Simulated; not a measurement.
# KTaSe3 (built on the sites of a database entry of KTaO3): following an unstable mode, part 2 of 2

Wanted: the energy along a soft mode of KTaSe3 (built on the sites of a database entry of KTaO3) and the structure at the end.

DFT LDA, scalar-relativistic, plane waves, PAW.

So far, highest frequency on the path or at a solved wavevector (cm⁻¹): step 2 (phonons on a q mesh) 304. Also lowest frequency on the path (cm⁻¹): step 2 -50.9.

The structure was built from a prototype and need not be the compound's stable phase.

### Step 5. Energy along the mode, all amplitudes (two of the runs are shown above)

An imaginary frequency means negative curvature, so the energy should fall and then rise again as anharmonic terms take over.

Numbers from this step:

* depth at the lowest point sampled: 10.63 meV/atom
* largest atomic shift at that point: 0.32 Å

Table of energy from the parent by largest atomic shift:

| largest atomic shift (Å) | energy from the parent (meV/atom) |
| --- | --- |
| 0.000 | 0 |
| 0.040 | -0.214 |
| 0.080 | -0.852 |
| 0.140 | -2.56 |
| 0.220 | -5.93 |
| 0.320 | -10.6 |
| 0.450 | -9.97 |
| 0.600 | 20.0 |

Displacement at unit largest shift by atom:

```
atom   x (Å)   y (Å)   z (Å)   size
  K1   0.000   0.000   0.000  0.000
  K2   0.000   0.000   0.000  0.000
 Ta3   0.000   0.000   0.000  0.000
 Ta4   0.000   0.000   0.000  0.000
 Se5   0.000  -0.707  -0.707  1.000
 Se6   0.000   0.707   0.707  1.000
 Se7  -0.707   0.000  -0.707  1.000
 Se8   0.707   0.000   0.707  1.000
 Se9   0.707  -0.707   0.000  1.000
Se10  -0.707   0.707   0.000  1.000
```

The lowest of the steps tried is at 0.32 Å, 10.6 meV/atom below the parent; the bottom of the well need not coincide with a step.

### Step 6. Relaxing from the distorted cell

Starting from the lowest point found, all atoms and the cell are let go, so that strain and other modes of the same symmetry can join in.

input.yaml

```yaml
crystal:
  lattice:
    - [4.9981413134, 4.9981413134, 0.0]
    - [4.9981413134, 0.0, 4.9981413134]
    - [4.9981413134, 0.0, -4.9981413134]
  atoms:
    - { symbol: K, position: [0.5, 0.25, 0.75] }
    - { symbol: K, position: [0.5, 0.75, 0.25] }
    - { symbol: Ta, position: [0.0, 0.0, 0.0] }
    - { symbol: Ta, position: [0.0, 0.5, 0.5] }
    - { symbol: Se, position: [-0.0452716632, 0.75, 0.7952716632] }
    - { symbol: Se, position: [0.0452716632, 0.25, 0.2047283368] }
    - { symbol: Se, position: [0.5, 0.7047283368, 0.75] }
    - { symbol: Se, position: [0.5, 0.2952716632, 0.25] }
    - { symbol: Se, position: [-0.0452716632, 0.7952716632, 0.2952716632] }
    - { symbol: Se, position: [0.0452716632, 0.2047283368, 0.7047283368] }
kpoints:
  mp_grid: { grid: [6, 6, 6] }
hamiltonian:
  xc: lda
scf:
  occupations: { method: methfessel_paxton, width: 0.15 }
output:
  forces: true
  stress: true
  eigenvalues: true
relax:
  adjacent_minimum: "off"
  f_tol: 0.002
  max_steps: 120
  cell: { stress_tol: 0.03 }
```

Launch:

```console
$ dft run input.yaml --threads 8 --pin off --max-ram 14336MiB --backend cpu --events-out ev --progress --plain --runs-dir out
```

Numbers of over 12 decimals in the logs are rounded to 6 here.

The log of the run:

```text
[...]
Crystal: 10 atoms, lattice volume = 249.721 Å³
Basis set: ecut = 420 eV, 4909 PW (Γ)
Bands: 84, of which v1, the nominal top of the filled ones, is band 70 counted from 1 (69 counted from 0)
Symmetry: 12 space group operations
[...]
k-points: 32 of 216
[...]
SCF iter   1: F=—  HF=-54665.189512 eV  |F-HF|=—  |Δ(HF+E_count)|=         —  Δρ=5.51e-3  dr2=7.72e-2  ethr=1.77e-3  ⟨swp⟩=6.1  Hψ=9406  notcnv=0  defer=2
[...]
SCF iter   7: F=-54665.178673 eV  HF=-54665.178673 eV  |F-HF|=5.24e-10  |Δ(HF+E_count)|=   1.30e-8  S|Δr|=    0.00e0  Δρ=8.02e-7  dr2=1.55e-9  ethr=1.28e-11  ⟨swp⟩=1.3  Hψ=7592  notcnv=0
SCF 1 converged in 7 iterations: F = -54665.178673 eV  dr2 = 1.55e-9
[...]
relax step   1: F+E_penalty+E_count = -54665.17867258 eV  Δ(F+E_penalty+E_count) = +0.000e0 eV  max|allowed force component| = 4.332e-2 eV/Å  Δτ_max = 0.0000 Å  P = -1.000 GPa  Ω = 249.721 Å³  (7 SCF iters, dr2 threshold 1.00e-7 eV, accepted)
Crystal: 10 atoms, lattice volume = 244.385 Å³
Basis set: ecut = 420 eV, 4789 PW (Γ)
[...]
SCF iter   5: F=-54665.209863 eV  HF=-54665.209863 eV  |F-HF|=1.30e-9  |Δ(HF+E_count)|=   2.24e-6  S|Δr|=    0.00e0  Δρ=9.07e-6  dr2=1.04e-7  ethr=7.14e-10  ⟨swp⟩=7.0  Hψ=12118  notcnv=0
SCF 2 converged in 5 iterations: F = -54665.209863 eV  dr2 = 1.04e-7
relax step   2: F+E_penalty+E_count = -54665.20986331 eV  Δ(F+E_penalty+E_count) = -3.119e-2 eV  max|allowed force component| = 6.140e-2 eV/Å  Δτ_max = 0.0311 Å  P = +0.438 GPa  Ω = 244.385 Å³  energy of the carried Pulay correction = +8.421e-4 eV  (5 SCF iters, dr2 threshold 1.00e-6 eV, accepted)
Crystal: 10 atoms, lattice volume = 243.583 Å³
Basis set: ecut = 420 eV, 4783 PW (Γ)
[...]
SCF iter   6: F=-54665.229897 eV  HF=-54665.229897 eV  |F-HF|=1.61e-7  |Δ(HF+E_count)|=   4.63e-7  S|Δr|=    0.00e0  Δρ=6.57e-6  dr2=8.87e-8  ethr=4.08e-10  ⟨swp⟩=6.2  Hψ=11689  notcnv=0
SCF 3 converged in 6 iterations: F = -54665.229897 eV  dr2 = 8.87e-8
relax step   3: F+E_penalty+E_count = -54665.22989668 eV  Δ(F+E_penalty+E_count) = -2.003e-2 eV  max|allowed force component| = 2.826e-2 eV/Å  Δτ_max = 0.0534 Å  P = +0.287 GPa  Ω = 243.583 Å³  energy of the carried Pulay correction = +9.702e-4 eV  (6 SCF iters, dr2 threshold 5.71e-7 eV, accepted)
[...]
relax step   4: F+E_penalty+E_count = -54665.23241272 eV  Δ(F+E_penalty+E_count) = -2.516e-3 eV  max|allowed force component| = 1.672e-2 eV/Å  Δτ_max = 0.0397 Å  P = -0.033 GPa  Ω = 243.533 Å³  energy of the carried Pulay correction = +9.781e-4 eV  (6 SCF iters, dr2 threshold 2.17e-7 eV, accepted)
[...]
relax step   5: F+E_penalty+E_count = -54665.23329475 eV  Δ(F+E_penalty+E_count) = -8.820e-4 eV  max|allowed force component| = 8.405e-4 eV/Å  Δτ_max = 0.0128 Å  P = +0.023 GPa  Ω = 243.688 Å³  energy of the carried Pulay correction = +9.533e-4 eV  (6 SCF iters, dr2 threshold 1.75e-8 eV, accepted)
[...]
SCF iter   6: F=-54665.232389 eV  HF=-54665.232389 eV  |F-HF|=7.28e-12  |Δ(HF+E_count)|=  5.82e-11  S|Δr|=    0.00e0  Δρ=4.28e-8  dr2=2.07e-12  ethr=1.00e-12  ⟨swp⟩=5.0  Hψ=10343  notcnv=0
SCF 6 converged in 6 iterations: F = -54665.232389 eV  dr2 = 2.07e-12
relax step   6: F+E_penalty+E_count = -54665.23238907 eV  Δ(F+E_penalty+E_count) = +9.057e-4 eV  max|allowed force component| = 8.730e-4 eV/Å  Δτ_max = 0.0000 Å  P = +0.022 GPa  Ω = 243.688 Å³  stress off target by 2.31e-2 GPa  SCF on the basis re-selected at this cell (its energy is not comparable with the rows above)  (6 SCF iters)
basis re-selected at this cell: Δ(F+E_penalty+E_count) = +9.057e-4 eV, ΔP = -0.001 GPa vs the last step (what re-selecting the basis moved, of the pressure what is left beyond the Pulay correction that the steps carried, after the strain that the cell walked since its last selection, with what the two solves' SCF thresholds leave and, on support functions, any second-order correction that the steps lacked; it is no m [...]
SCF converged after 6 iterations
[...]
Free energy (F): -54665.232389 eV
[...]
Internal energy: -54665.237912 eV  (E = F + TS)
E sigma→0 (E₀):  -54665.233770 eV
Entropy (-TS):   0.005523 eV (0.552 meV/atom)
Fermi energy:    8.489727 eV
[...]
--- Forces (eV/Å), atoms counted from 1 ---
  atom   1  K     -0.00000000     0.00000000     0.00000000
  atom   2  K      0.00000000    -0.00000000    -0.00000000
  atom   3  Ta     0.00000000     0.00000000     0.00000000
  atom   4  Ta     0.00000000    -0.00000000     0.00000000
  atom   5  Se     0.00000000     0.00087300     0.00087300
  atom   6  Se    -0.00000000    -0.00087300    -0.00087300
  atom   7  Se     0.00087300     0.00000000     0.00087300
  atom   8  Se    -0.00087300    -0.00000000    -0.00087300
  atom   9  Se    -0.00087300     0.00087300     0.00000000
  atom  10  Se     0.00087300    -0.00087300    -0.00000000
  max |Σ_I F_I| component: 5.64e-18 eV/Å
--- Stress (GPa, compression-positive) ---
        0.021654      -0.001447       0.001447
       -0.001447       0.021654       0.001447
        0.001447       0.001447       0.021654
  P = ⅓ Tr σ = 0.0217 GPa (0.217 kbar)
--- Band table (eV; the first three rows and the last of 32) ---
  k-point 0: bands = [... 66 lower, 7.9265, 8.2655, 8.2655, 8.4480, 8.5493, 8.5517, 8.5517, 10.1830, ... 10 higher]
  k-point 1: bands = [... 66 lower, 8.0216, 8.1916, 8.3756, 8.4920, 8.6574, 8.6943, 8.8637, 10.3775, ... 10 higher]
  k-point 2: bands = [... 66 lower, 7.9144, 8.1447, 8.2783, 8.3364, 9.1549, 9.2145, 9.3725, 10.2604, ... 10 higher]
  k-point 31: bands = [... 66 lower, 7.6578, 7.6578, 7.7227, 7.7227, 9.6813, 9.6813, 10.0250, 10.0250, ... 10 higher]
--- Relaxed structure (5 steps of the walk, 5 accepted, 1 SCFs on fresh bases) ---
  F+E_penalty+E_count = -54665.23238907 eV   max|allowed force component| = 8.730e-4 eV/Å   (the final SCF, on the basis selected at the relaxed cell)
  cell:  # Å, volume = 243.6882 Å³
    - [4.913539, 4.913539, 0.088847]
    - [5.002387, 0.0, 5.002387]
    - [4.913539, -0.088847, -4.913539]
  atoms:
    - { symbol: K, position: [0.5, 0.25, 0.750000] }
    - { symbol: K, position: [0.500000, 0.75, 0.250000] }
    - { symbol: Ta, position: [0, 1.0412211463445591e-19, 0] }
    - { symbol: Ta, position: [-3.5236570605778894e-19, 0.5, 0.500000] }
    - { symbol: Se, position: [-0.061043, 0.750000, 0.811043] }
    - { symbol: Se, position: [0.061043, 0.25, 0.188957] }
    - { symbol: Se, position: [0.5, 0.688957, 0.75] }
    - { symbol: Se, position: [0.500000, 0.311043, 0.250000] }
    - { symbol: Se, position: [-0.061043, 0.811043, 0.311043] }
    - { symbol: Se, position: [0.061043, 0.188957, 0.688957] }
```

Wall time 15 s (8 threads of AMD EPYC 9R45 (Zen 5), shared host); peak memory 1.5 GiB.

Step by step:

| step | energy less that of the first step (eV) | largest force component (eV/Å) | pressure (GPa) | volume (Å³) |
| --- | --- | --- | --- | --- |
| 1 | 0.0000 | 0.0433 | -1.00 | 249.72 |
| 2 | -0.0312 | 0.0614 | 0.44 | 244.38 |
| 3 | -0.0512 | 0.0283 | 0.29 | 243.58 |
| 4 | -0.0537 | 0.0167 | -0.03 | 243.53 |
| 5 | -0.0546 | 0.0008 | 0.02 | 243.69 |
| 6* | -0.0537 | 0.0009 | 0.02 | 243.69 |

Relaxation steps marked * repeat the geometry before them on a plane-wave basis chosen anew for their cell, so energy and pressure can jump there.

Forces are held to the 12 operations that the run works with; a distortion that breaks them can't arise in this run.

```csv
"conventional cell, symmetrised",before,after,change
a (Å),7.068,7.074,+0.1 %
b (Å),7.068,7.074,+0.1 %
c (Å),17.314,16.867,-2.6 %
volume (Å³/atom),24.97,24.37,-2.4 %
```

The atoms that moved most (Å, as changes of fractional coordinates times the final cell):

```csv
atom,dx,dy,dz,length
Se9,0.079,-0.079,0.000,0.112
Se8,0.079,0.000,0.079,0.112
Se10,-0.079,0.079,0.000,0.112
Se6,0.000,0.079,0.079,0.112
Se5,0.000,-0.079,-0.079,0.112
Se7,-0.079,0.000,-0.079,0.112
```

The relaxed structure:

```
K Ta Se
1.0
     4.91354    4.91354    0.08885
     5.00239    0.00000    5.00239
     4.91354   -0.08885   -4.91354
K Ta Se
2 2 6
Cartesian
  7.3925 2.3901 -2.3901
  7.4369 2.4346 2.5678
  0.0000 0.0000 0.0000
  4.9580 -0.0444 0.0444
  7.4369 -0.3720 -0.2387
  2.4790 0.2831 0.3276
  9.5884 2.3901 -0.1943
  5.2411 2.4346 0.3720
  5.2855 -0.3276 2.5234
  4.6304 0.2387 -2.4346
```

This step gave:

```yaml
pressure: 0.02165 GPa
volume_per_atom: 24.37 Å³
```

The distorted start has space group R-3c; the relaxation ends in R-3c.

### Step 7. Summary of results

```json
{
 "unstable mode of the parent": "q = (-0.5, -0.5, -0.5), 51i cm⁻¹",
 "depth at the lowest point sampled": "10.6 meV/atom",
 "largest atomic shift at that point": "0.32 Å",
 "space group reached (within 0.01 Å)": "R-3c",
 "energy gained over the parent (first relaxation, on the mesh of the frozen mode)": "16.2 meV/atom",
 "volume per atom, phase reached": "24.4 Å³"
}
```

In words: Along this mode the structure falls into R-3c, 16.2 meV/atom below the parent. At the parent's cell the well is 10.63 meV/atom deep on the steps tried, with its lowest point at a shift of 0.32 Å. Relaxing atoms and cell changes the gain by +5.60 meV/atom against the lowest step (energies at zero smearing). The modes of the phase reached were not computed on this path. Of the 4 patterns followed to their end from this parent, this one ends 21.4 meV/atom above the lowest, I4/mcm. Each path keeps the symmetry of its pattern, so a lower phase may lie along a pattern not tried. With no gap, or one that is small against the smearing, the frequencies hang on the k mesh and the smearing, most of all near Kohn anomalies. Spin-orbit coupling is left out, which can matter for the heavy elements here. The starting cell was built on a prototype and not taken from a measurement, so the phase need not exist.

[Logs are printed without paths, hosts, clocks, repeated set-up lines and the standing remarks that a program may print on its own settings, such as how far it seeks lower states.]

[Hosts, paths, dates, database ids (printed as entryN), source tags and the programs' standing remarks are cut or masked in the printed files.]
